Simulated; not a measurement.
# CaTiO3 (model cell, started as cubic perovskite with Ti in the octahedra), mode at q = (-0.5, -0.5, -0.5) of 221.1i cm⁻¹, pattern of space group no. 140: energy from the parent against largest atomic shift, fitted and tested on a withheld row

System: CaTiO3 (model cell, started as cubic perovskite with Ti in the octahedra), mode at q = (-0.5, -0.5, -0.5) of 221.1i cm⁻¹, pattern of space group no. 140, 2 Ca, 2 Ti and 6 O in the cell. Cell as run: a = 5.380, b = 5.380, c = 5.380 Å, angles 90.0, 60.0, 60.0°, 10 atoms. From the study “What CaTiO3 (model cell, started as cubic perovskite with Ti in the octahedra) distorts into”.

Method: DFT LDA, scalar-relativistic, plane waves, PAW; PAW set soft_1. Settings shared by all rows: cutoff 420 eV, 8×8×8 k-mesh. Each path keeps the symmetry of its pattern, so a lower phase may lie along a pattern not tried. The starting cell was built on a prototype and not taken from a measurement, so the phase need not exist.

The table, with one value held back:

```csv
largest atomic shift (Å),energy from the parent (meV/atom)
0,0.00
0.04,?
0.08,-3.61
0.14,-10.58
0.22,-23.72
0.32,-41.32
0.45,-52.70
0.6,-22.76
```

Q: What energy from the parent should the row at largest atomic shift = 0.04 Å hold? Fit a suitable law to the other rows.

**Law.** Measured from the parent, where it is zero, the energy is expanded in even powers of the amplitude, as for a mode whose two signs are alike. In symbols, E = c2 u² + c4 u⁴ + c6 u⁶, with energy from the parent in meV/atom.

**Fit.** Least squares on 6 rows gives c2 = -567.895, c4 = 1672.14 and c6 = -750.838.

| largest atomic shift (Å) | computed | fit | computed − fit |
| --- | --- | --- | --- |
| 0.08 | -3.61 | -3.566 | -0.044 |
| 0.14 | -10.58 | -10.494 | -0.086 |
| 0.22 | -23.72 | -23.654 | -0.066 |
| 0.32 | -41.32 | -41.425 | 0.105 |
| 0.45 | -52.70 | -52.665 | -0.035 |
| 0.6 | -22.76 | -22.764 | 0.004 |

The quadratic term is negative, so the parent is unstable along this mode; the fit's minimum lies at u = 0.442 Å, 52.7 meV/atom down.

**Prediction.** At largest atomic shift = 0.04 Å the law predicts -0.904 meV/atom. The computed value is -0.92 meV/atom, 0.016 below the prediction. The row lies between zero, where the law vanishes, and the first fitted row, so this is an interpolation. The miss is smaller than the rms residual of the fit, 0.066.

Measured cost of this study's runs, whether or not they are used above (LDA, CaTiO3, cutoff 420 eV), all on 4 threads of AMD EPYC 9R45 (Zen 5), shared host:

| run | atoms | k-mesh | q-mesh | runs | wall time |
| --- | --- | --- | --- | --- | --- |
| SCF | 5 | 6×6×6 | – | 1 | 1.1 s |
| cell relaxation | 5 | 8×8×8 | – | 2 | 0.77 to 2.5 s each |
| DFPT phonons | 5 | 8×8×8 | – | 1 | 17 s |
| DFPT phonons | 5 | 8×8×8 | 4×4×4 | 1 | 2.9 min |
| SCF | 10 | 8×8×8 | – | 8 | 1 to 2 s each |

[Logs are printed without paths, hosts, clocks, repeated set-up lines and the standing remarks that a program may print on its own settings, such as how far it seeks lower states.]

[Hosts, paths, dates, database ids (printed as entryN), source tags and the programs' standing remarks are cut or masked in the printed files.]
